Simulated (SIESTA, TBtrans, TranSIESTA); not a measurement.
# Green-function transport: 2 layers of Ca in Na(100), on the host's in-plane sites

Aim: the current through 2 layers of Ca in Na(100), on the host's in-plane sites as the bias grows, with the potential solved under bias. The current runs along the third cell vector; the first and last atoms are layers of the leads.

Calculated with SIESTA 5.4.2, TranSIESTA 5.4.2 and TBtrans 5.4.2; PBE, numerical atomic orbitals (DZP), PseudoDojo norm-conserving files converted to PSML; Green functions with half-infinite leads, in the first sound run; inputs show where later runs differ.

## Step 1: The starting structure

The cell holds 14 atoms: 12 Na and 2 Ca. Its edges and angles: a = 4.200 Å, b = 4.200 Å, c = 29.967 Å, α = 90.0°, β = 90.0°, γ = 90.0°. Regions: left electrode layer, 4 atoms (4 Na); scattering region, 6 atoms (4 Na and 2 Ca); right electrode layer, 4 atoms (4 Na). The structure's axis is c.

Coordinates:

```xyz
14
Lattice="4.2000 0.0000 0.0000 0.0000 4.2000 0.0000 0.0000 0.0000 29.9675" Properties=species:S:1:pos:R:3 pbc="T T T"
Na    0.0000    0.0000    1.0500
Na    2.1000    2.1000    3.1500
Na    0.0000    0.0000    5.2500
Na    2.1000    2.1000    7.3500
Na    0.0000    0.0000    9.4500
Na    2.1000    2.1000   11.5500
Ca    0.0000    0.0000   13.7919
Ca    2.1000    2.1000   16.1756
Na    0.0000    0.0000   18.4175
Na    2.1000    2.1000   20.5175
Na    0.0000    0.0000   22.6175
Na    2.1000    2.1000   24.7175
Na    0.0000    0.0000   26.8175
Na    2.1000    2.1000   28.9175
```

## Step 2: Bulk run of the lead

The half-infinite leads enter through self-energies, which come from the Hamiltonian of one bulk principal layer. This run also gives the lead's Fermi level, to which the junction is matched.

The input, ELEC.fdf:

```
SystemLabel ELEC
NumberOfAtoms 4
NumberOfSpecies 2
%block ChemicalSpeciesLabel
  1 11 Na
  2 20 Ca
%endblock ChemicalSpeciesLabel
LatticeConstant 1.0 Ang
%block LatticeVectors
  4.200000 0.000000 0.000000
  0.000000 4.200000 0.000000
  0.000000 0.000000 8.400000
%endblock LatticeVectors
AtomicCoordinatesFormat Ang
%block AtomicCoordinatesAndAtomicSpecies
  0.000000 0.000000 1.050000 1
  2.100000 2.100000 3.150000 1
  0.000000 0.000000 5.250000 1
  2.100000 2.100000 7.350000 1
%endblock AtomicCoordinatesAndAtomicSpecies
XC.Functional GGA
XC.Authors PBE
PAO.BasisSize DZP
PAO.EnergyShift 0.01 Ry
PAO.SplitNorm 0.15
Mesh.Cutoff 300 Ry
ElectronicTemperature 300 K
Spin non-polarized
MaxSCFIterations 200
SCF.MustConverge true
SCF.DM.Tolerance 0.0001
SCF.H.Tolerance 0.001 eV
SCF.Mixer.Method Pulay
SCF.Mixer.Weight 0.05
SCF.Mixer.History 10
WriteMullikenPop 1
%block kgrid.MonkhorstPack
  6 0 0 0.0
  0 6 0 0.0
  0 0 12 0.0
%endblock kgrid.MonkhorstPack
Diag.ParallelOverK true
TS.HS.Save true
TS.DE.Save true
```

The run is started by

```sh
$ OMP_NUM_THREADS=1 mpirun -n 4 siesta ELEC.fdf > main.lead.out
```

The log of the run:

```text
[set-up: chosen lines alone; mixer, timer, moment and ruler lines and repeats of a warning are left out throughout]
                           *  WELCOME TO SIESTA  *
reinit: Reading from file ELEC.fdf
reinit: System Label: ELEC
Semicore shell(s) with  8 electrons included in the valence for Na
Semicore shell(s) with  8 electrons included in the valence for Ca
%block PAO.Basis                 # Define Basis set
# WARNING: This information might be incomplete!
Na                    4                    # Species label, number of l-shells
 n=2   0   1                         # n, l, Nzeta
   2.609
   1.000
 n=3   0   2                         # n, l, Nzeta
   8.808      6.635
   1.000      1.000
 n=2   1   1                         # n, l, Nzeta
   3.003
   1.000
 n=3   1   1                         # n, l, Nzeta
   8.808
   1.000
Ca                    4                    # Species label, number of l-shells
 n=3   0   1                         # n, l, Nzeta
   3.189
   1.000
 n=4   0   2                         # n, l, Nzeta
   8.412      6.393
   1.000      1.000
 n=3   1   1                         # n, l, Nzeta
   3.626
   1.000
 n=4   1   1                         # n, l, Nzeta
   8.412
   1.000
%endblock PAO.Basis
siesta: System type = bulk
initatomlists: Number of atoms, orbitals, and projectors:      4    36    32
redata: Spin configuration                          = none
redata: Mesh Cutoff                                 =   300.0000 Ry
redata: Max. number of SCF Iter                     =      200
Total number of electrons:    36.000000
siesta: k-grid: Number of k-points = 240
Attempting to read DM from file... Failed...
InitMesh: MESH = 48 x 48 x 90 = 207360
InitMesh: Mesh cutoff (required, used) =   300.000   317.270 Ry
[...]
iscf     Eharris(eV)        E_KS(eV)     FreeEng(eV)     dDmax    Ef(eV) dHmax(eV)
   scf:    1    -4973.527368    -4972.936171    -4972.940060  0.516021 -3.131118  2.256801
   scf:    2    -4972.955345    -4972.945782    -4972.949670  0.003438 -3.136798  2.122472
   scf:    3    -4973.076356    -4973.016328    -4973.020191  0.051771 -3.224904  0.020472
   scf:    4    -4973.013984    -4973.015243    -4973.019104  0.006917 -3.240464  0.271892
   scf:    5    -4973.017264    -4973.016332    -4973.020196  0.006390 -3.230951  0.001080
mix: Pulay -- inversion failed, > SVD [rank/size] 2 / 4
   scf:    6    -4973.016332    -4973.016332    -4973.020196  0.000025 -3.230915  0.000013
SCF Convergence by DM+H criterion
max |DM_out - DM_in|         :     0.0000253304
max |H_out - H_in|      (eV) :     0.0000133123
SCF cycle converged after 6 iterations
[...]
siesta: E_KS(eV) =            -4973.0163
[...]
Max    0.059264    constrained
[...]
siesta: Final energy (eV):
siesta:  Band Struct. =   -1141.800283
siesta:       Kinetic =    3028.191875
siesta:       Hartree =    2211.904752
siesta:         Edftu =       0.000000
siesta:       Eso     =       0.000000
siesta:    Ext. field =       0.000000
siesta:         Exch. =    -706.316327
siesta:         Corr. =     -40.372145
siesta:     Bulk bias =       0.000000
siesta:   Exch.-corr. =    -746.688472
siesta:  Ion-electron =   -7624.944816
siesta:       Ion-ion =   -1841.479672
siesta:       Ekinion =       0.000000
siesta: D3 dispersion =       0.000000
siesta:         Total =   -4973.016332
siesta:         Fermi =      -3.230915
siesta: Atomic forces (eV/Ang):
siesta:      1   -0.000000   -0.000000   -0.059264
siesta:      2   -0.000000    0.000000    0.059264
siesta:      3    0.000000    0.000000   -0.059264
siesta:      4   -0.000000   -0.000000    0.059264
siesta: ----------------------------------------
siesta:    Tot    0.000000   -0.000000   -0.000000
[...]
WARNING: BASIS_ENTHALPY and BASIS_HARRIS_ENTHALPY files are deprecated. They will be removed in future releases.
[...]
Mulliken Atomic Populations:
Atom #   charge [q] valence [e]  Species
     1    -0.000000    9.000000  Na
     2    -0.000000    9.000000  Na
     3     0.000000    9.000000  Na
     4     0.000000    9.000000  Na
--------------------
 Total     0.000000
[...]
Job completed
Job completed
```

Elapsed: 3.6 s, on 4 MPI ranks of Arm Neoverse V1, shared host; peak memory 0.72 GiB.

This step gave:

| Quantity | Value |
| --- | --- |
| free energy | -4973.0202 eV |
| Fermi energy | -3.231 eV |
| orbitals | 36 |
| largest coupling past the next principal layer | 0 eV |

SIESTA lists orbital radii in bohr. The longest on the lead's atoms, 8.81 bohr, is 4.66 Å, so two such orbitals overlap up to 9.32 Å; the nearest atoms of layers two apart are 10.91 Å apart. The projectors of the pseudopotentials let the Hamiltonian reach a little farther than the overlap.

A principal layer may touch only the next one. The stored Hamiltonian has no element past the next layer.

## Step 3: The junction at zero bias, case first run

This step: PBE, numerical atomic orbitals (DZP), PseudoDojo norm-conserving files converted to PSML; open system by non-equilibrium Green functions (TranSIESTA 5.4.2).

Now the junction itself. A periodic cycle gives a start, then the density is found from Green functions with open boundaries, summed on a complex contour that starts below the deepest valence shell.

The input, DEV.fdf:

```
SystemLabel DEV
NumberOfAtoms 14
NumberOfSpecies 2
%block ChemicalSpeciesLabel
  1 11 Na
  2 20 Ca
%endblock ChemicalSpeciesLabel
LatticeConstant 1.0 Ang
%block LatticeVectors
  4.200000 0.000000 0.000000
  0.000000 4.200000 0.000000
  0.000000 0.000000 29.967478
%endblock LatticeVectors
AtomicCoordinatesFormat Ang
%block AtomicCoordinatesAndAtomicSpecies
  0.000000 0.000000 1.050000 1
  2.100000 2.100000 3.150000 1
  0.000000 0.000000 5.250000 1
  2.100000 2.100000 7.350000 1
  0.000000 0.000000 9.450000 1
  2.100000 2.100000 11.550000 1
  0.000000 0.000000 13.791869 2
  2.100000 2.100000 16.175608 2
  0.000000 0.000000 18.417478 1
  2.100000 2.100000 20.517478 1
  0.000000 0.000000 22.617478 1
  2.100000 2.100000 24.717478 1
  0.000000 0.000000 26.817478 1
  2.100000 2.100000 28.917478 1
%endblock AtomicCoordinatesAndAtomicSpecies
XC.Functional GGA
XC.Authors PBE
PAO.BasisSize DZP
PAO.EnergyShift 0.01 Ry
PAO.SplitNorm 0.15
Mesh.Cutoff 300 Ry
ElectronicTemperature 300 K
Spin non-polarized
MaxSCFIterations 200
SCF.MustConverge true
SCF.DM.Tolerance 0.002
SCF.H.Tolerance 0.03 eV
TS.SCF.DM.Tolerance 0.0001
TS.SCF.H.Tolerance 2.205e-04 Ry
SCF.Mixer.Method Pulay
SCF.Mixer.Weight 0.05
SCF.Mixer.History 10
WriteMullikenPop 1
%block kgrid.MonkhorstPack
  6 0 0 0.0
  0 6 0 0.0
  0 0 2 0.0
%endblock kgrid.MonkhorstPack
%block TS.Elecs
  Left
  Right
%endblock TS.Elecs
%block TS.Elec.Left
  HS ELEC.TSHS
  DM-init bulk
  chemical-potential Left
  semi-inf-direction -A3
  electrode-position 1
  bulk true
  Eta 0.0001 eV
  Out-of-core true
  tbt.Out-of-core false
%endblock TS.Elec.Left
%block TS.Elec.Right
  HS ELEC.TSHS
  DM-init bulk
  chemical-potential Right
  semi-inf-direction +A3
  electrode-position end -1
  bulk true
  Eta 0.0001 eV
  Out-of-core true
  tbt.Out-of-core false
%endblock TS.Elec.Right
%block TS.ChemPots
  Left
  Right
%endblock TS.ChemPots
%block TS.ChemPot.Left
  mu V/2
  contour.eq
    begin
      C-Left
      T-Left
    end
%endblock TS.ChemPot.Left
%block TS.Contour.C-Left
  part circle
  from -80.0 eV + V/2 to -10 kT + V/2
  points 40
  method g-legendre
%endblock TS.Contour.C-Left
%block TS.Contour.T-Left
  part tail
  from prev to inf
  points 10
  method g-fermi
%endblock TS.Contour.T-Left
%block TS.ChemPot.Right
  mu -V/2
  contour.eq
    begin
      C-Right
      T-Right
    end
%endblock TS.ChemPot.Right
%block TS.Contour.C-Right
  part circle
  from -80.0 eV - V/2 to -10 kT - V/2
  points 40
  method g-legendre
%endblock TS.Contour.C-Right
%block TS.Contour.T-Right
  part tail
  from prev to inf
  points 10
  method g-fermi
%endblock TS.Contour.T-Right
TS.Elecs.Neglect.Principal true
TS.Contours.Eq.Pole 2.5 eV
%block TS.Contours.nEq
  neq
%endblock TS.Contours.nEq
%block TS.Contour.nEq.neq
  part line
  from -|V|/2 - 5 kT to |V|/2 + 5 kT
  delta 0.02 eV
  method mid-rule
%endblock TS.Contour.nEq.neq
Diag.ParallelOverK true
SaveElectrostaticPotential true
DM.UseSaveDM true
SolutionMethod transiesta
TS.Voltage 0 eV
TS.SCF.dQ.Converge false
TS.Contours.nEq.Eta 0.005 eV
```

The run is started by

```sh
$ OMP_NUM_THREADS=1 mpirun -n 4 siesta DEV.fdf > main.scf0.out
```

The log of the run:

```text
[set-up: chosen lines alone; mixer, timer, moment and ruler lines and repeats of a warning are left out throughout]
                           *  WELCOME TO SIESTA  *
reinit: Reading from file DEV.fdf
reinit: System Label: DEV
Semicore shell(s) with  8 electrons included in the valence for Na
Semicore shell(s) with  8 electrons included in the valence for Ca
# WARNING: This information might be incomplete!
siesta: System type = bulk
initatomlists: Number of atoms, orbitals, and projectors:     14   126   132
redata: Spin configuration                          = none
redata: Mesh Cutoff                                 =   300.0000 Ry
redata: Max. number of SCF Iter                     =      200
Total number of electrons:   128.000000
siesta: k-grid: Number of k-points = 46
Electrode: Left has very few k-points in the semi-infinite direction, at least 20 is recommended.
ts: Voltage                                         =    0.0000 Volts
ts: Electronic temperature                          =  300.000000 K
ts: Solution method                                 =    BTD
ts:           >> Electrodes <<
ts: >> Left
ts:   Semi-infinite direction for electrode         = negative wrt. E3
ts:   Chemical shift                                =    0.000000 eV
ts:   Electronic temperature                        =  300.000000 K
ts:   Bulk H, S in electrode region                 =    T
ts: >> Right
ts:   Semi-infinite direction for electrode         = positive wrt. E3
ts:   Chemical shift                                =    0.000000 eV
ts:   Electronic temperature                        =  300.000000 K
ts:   Bulk H, S in electrode region                 =    T
ts:            >> Residual contour <<
ts:    Number of poles                              =   16
ts:          >> Equilibrium contour <<
 Left principal cell is perfect!
 Right principal cell is perfect!
Attempting to read DM, EDM from TSDE file... Failed...
Attempting to read DM from file... Failed...
transiesta: Initialization run using siesta
InitMesh: MESH = 48 x 48 x 320 = 737280
InitMesh: Mesh cutoff (required, used) =   300.000   315.139 Ry
[...]
iscf     Eharris(eV)        E_KS(eV)     FreeEng(eV)     dDmax    Ef(eV) dHmax(eV)
   scf:    1   -17018.303823   -17022.023636   -17022.044960  0.884905 -3.115405 11.749863
   scf:    2   -17007.912174   -17018.873790   -17018.887932  0.162344 -3.325388 21.426237
   scf:    3   -17023.676121   -17022.819896   -17022.837744  0.067121 -3.181941  2.153088
   scf:    4   -17022.844480   -17022.890210   -17022.908966  0.017005 -3.164643  3.758283
   scf:    5   -17022.499485   -17022.901917   -17022.918224  0.051951 -3.347948  5.355843
   scf:    6   -16993.559428   -17014.187286   -17014.199509  0.288562 -3.034882 33.052191
   scf:    7   -17020.305687   -17023.007141   -17023.023967  0.245746 -3.335254  4.507529
   scf:    8   -17017.856004   -17021.000277   -17021.014822  0.051821 -3.480077 16.836751
   scf:    9   -17023.868287   -17022.799176   -17022.815776  0.045721 -3.389485  7.060677
   scf:   10   -17021.361564   -17022.817677   -17022.838361  0.078585 -3.268742  6.705868
   scf:   11   -17022.653714   -17022.737709   -17022.758669  0.006122 -3.262875  7.403535
   scf:   12   -17023.249276   -17023.032724   -17023.052358  0.024794 -3.286354  4.310035
   scf:   13   -17023.204469   -17023.132684   -17023.151888  0.005016 -3.299825  2.498722
   scf:   14   -17023.022467   -17023.081982   -17023.101793  0.010020 -3.296625  3.457963
   scf:   15   -17023.134228   -17023.179975   -17023.197846  0.033399 -3.328194  0.719457
   scf:   16   -17023.185329   -17023.183468   -17023.201473  0.002509 -3.323919  0.259059
   scf:   17   -17023.183380   -17023.183941   -17023.202127  0.003433 -3.324219  0.039113
   scf:   18   -17023.183372   -17023.183877   -17023.201943  0.002255 -3.324095  0.152073
   scf:   19   -17023.183976   -17023.184029   -17023.202173  0.001497 -3.323776  0.007982
SCF Convergence by DM+H criterion
max |DM_out - DM_in|         :     0.0014970933
max |H_out - H_in|      (eV) :     0.0079823480
SCF cycle converged after 19 iterations
[...]
*  WELCOME TO TRANSIESTA  *
[...]
transiesta: Initializing bulk DM in electrodes.
[...]
transiesta: Charge distribution, target =    128.00000
Total charge                  [Q]  :    127.96850
Device                        [D]  :     55.70502
Left                          [E1] :    35.78120
Left                 / device [C1] :     0.24114
Right                         [E2] :    35.78120
Right                / device [C2] :     0.24114
Other                         [O]  :      0.21880
Excess charge                [dQ]  : -3.15032E-02
ts-q:         D        E1        C1        E2        C2         dQ
ts-q:    55.665    35.781    -0.271    35.781    -0.271 -0.110E+01
[...]
iscf     Eharris(eV)        E_KS(eV)     FreeEng(eV)     dDmax    Ef(eV) dHmax(eV)
ts-scf:    1   -19828.080680   -19845.854505   -19845.854505  0.109655 -3.323776  9.097926
ts-q:    57.562    35.781     0.482    35.781     0.482  0.231E+01
ts-scf:    2   -19826.145885   -19866.334134   -19866.334134  0.860676 -3.323776 21.648761
[... further lines left out ...]
ts-q:    55.726    35.781     0.255    35.781     0.255  0.174E-01
ts-scf:   14   -19855.922467   -19856.449983   -19856.449983  0.011440 -3.323776  0.191377
ts-q:    55.719    35.781     0.246    35.781     0.248 -0.579E-02
ts-scf:   15   -19856.070725   -19856.261919   -19856.261919  0.003701 -3.323776  0.045766
ts-q:    55.720    35.781     0.248    35.781     0.249 -0.111E-02
ts-scf:   16   -19856.330652   -19856.296130   -19856.296130  0.000757 -3.323776  0.063275
ts-q:    55.730    35.781     0.260    35.781     0.259  0.299E-01
ts-scf:   17   -19856.742823   -19856.521293   -19856.521293  0.005493 -3.323776  0.306157
ts-q:    55.728    35.781     0.258    35.781     0.257  0.240E-01
ts-scf:   18   -19856.433714   -19856.477418   -19856.477418  0.000962 -3.323776  0.254428
ts-q:    55.720    35.781     0.249    35.781     0.249 -0.935E-03
ts-scf:   19   -19856.097887   -19856.289071   -19856.289071  0.004056 -3.323776  0.037528
ts-q:    55.720    35.781     0.249    35.781     0.249 -0.129E-03
ts-scf:   20   -19856.300417   -19856.294717   -19856.294717  0.000189 -3.323776  0.037824
ts-q:    55.721    35.781     0.250    35.781     0.250  0.146E-02
ts-scf:   21   -19856.317434   -19856.306029   -19856.306029  0.000293 -3.323776  0.052968
ts-q:    55.719    35.781     0.248    35.781     0.248 -0.467E-02
ts-scf:   22   -19856.212860   -19856.259749   -19856.259749  0.000986 -3.323776  0.000359
ts-q:    55.719    35.781     0.248    35.781     0.248 -0.386E-02
ts-scf:   23   -19856.270212   -19856.264947   -19856.264947  0.000164 -3.323776  0.006906
ts-q:    55.719    35.781     0.248    35.781     0.248 -0.459E-02
ts-scf:   24   -19856.253213   -19856.259113   -19856.259113  0.000110 -3.323776  0.000425
ts-q:    55.719    35.781     0.248    35.781     0.248 -0.464E-02
ts-scf:   25   -19856.258622   -19856.258869   -19856.258869  0.000009 -3.323776  0.000035
SCF Convergence by DM+H criterion
max |DM_out - DM_in|         :     0.0000090433
max |H_out - H_in|      (eV) :     0.0000346713
     Q(TS) - Q(dev)          :    -0.0046363268
SCF cycle converged after 25 iterations
[...]
siesta: E_KS(eV) =           -17023.2218
[...]
Max    0.349141    constrained
[...]
Max    0.349141    constrained
[...]
transiesta: Charge distribution, target =    128.00000
Total charge                  [Q]  :    127.99536
Device                        [D]  :     55.71910
Left                          [E1] :    35.78120
Left                 / device [C1] :     0.24753
Right                         [E2] :    35.78120
Right                / device [C2] :     0.24753
Other                         [O]  :      0.21880
Excess charge                [dQ]  : -4.63633E-03
[...]
siesta: Final energy (eV):
siesta:  Band Struct. =   -3973.624065
siesta:       Kinetic =    9789.979745
siesta:       Hartree =    7153.369021
siesta:         Edftu =       0.000000
siesta:       Eso     =       0.000000
siesta:    Ext. field =       0.000000
siesta:         Exch. =   -2486.204305
siesta:         Corr. =    -147.748344
siesta:     Bulk bias =       0.000000
siesta:   Exch.-corr. =   -2633.952649
siesta:  Ion-electron =  -24793.048445
siesta:       Ion-ion =   -6539.569427
siesta:       Ekinion =       0.000000
siesta: D3 dispersion =       0.000000
siesta:         Total =  -17023.221755
ts:         E-dN  =       0.000000
ts:     Band Stru =   -1680.908970
ts:       Kinetic =    3733.573472
ts:      Ion-elec =  -21569.679286
ts:         Total =  -19856.258869
siesta:         Fermi =      -3.323776
siesta: Atomic forces (eV/Ang):
siesta:      1   -0.000000    0.000000   -0.063790
siesta:      2   -0.000000    0.000000    0.025910
siesta:      3    0.000000   -0.000000   -0.011066
siesta:      4   -0.000000    0.000000   -0.091612
siesta:      5   -0.000000   -0.000000    0.123295
siesta:      6    0.000000   -0.000000   -0.171561
siesta:      7    0.000000    0.000000   -0.349141
siesta:      8    0.000000    0.000000    0.349141
siesta:      9   -0.000000   -0.000000    0.171560
siesta:     10   -0.000000   -0.000000   -0.123295
siesta:     11    0.000000    0.000000    0.091611
siesta:     12    0.000000   -0.000000    0.011066
siesta:     13   -0.000000   -0.000000   -0.025910
siesta:     14   -0.000000    0.000000    0.063790
siesta: ----------------------------------------
siesta:    Tot   -0.000000   -0.000000    0.000000
[...]
WARNING: BASIS_ENTHALPY and BASIS_HARRIS_ENTHALPY files are deprecated. They will be removed in future releases.
[...]
Mulliken Atomic Populations:
Atom #   charge [q] valence [e]  Species
     1     0.000000    9.000000  Na
     2    -0.000217    9.000217  Na
     3     0.000428    8.999572  Na
     4    -0.014577    9.014577  Na
     5     0.005223    8.994777  Na
     6    -0.108843    9.108843  Na
     7     0.120304    9.879696  Ca
     8     0.120305    9.879695  Ca
     9    -0.108843    9.108843  Na
    10     0.005222    8.994778  Na
    11    -0.014578    9.014578  Na
    12     0.000429    8.999571  Na
    13    -0.000217    9.000217  Na
    14     0.000000    9.000000  Na
--------------------
 Total     0.004636
[...]
Job completed
Job completed
```

Wall time 43 s (4 MPI ranks); peak memory 0.92 GiB.

This step gave:

```
orbitals                         : 126
excess charge of the open region : -0.00464 e
```

The open region is not held to a fixed charge; it ends 0.0046 electron under neutrality, which is small.

[end of part 1 of 4]

[Logs are printed without paths, hosts, clocks, repeated set-up lines and the standing remarks that a program may print on its own settings, such as how far it seeks lower states.]

[Hosts, paths, dates, database ids (printed as entryN), source tags and the programs' standing remarks are cut or masked in the printed files.]

[The hand estimate by Mott's formula is printed only where it lies within 25 % of the full integral.]
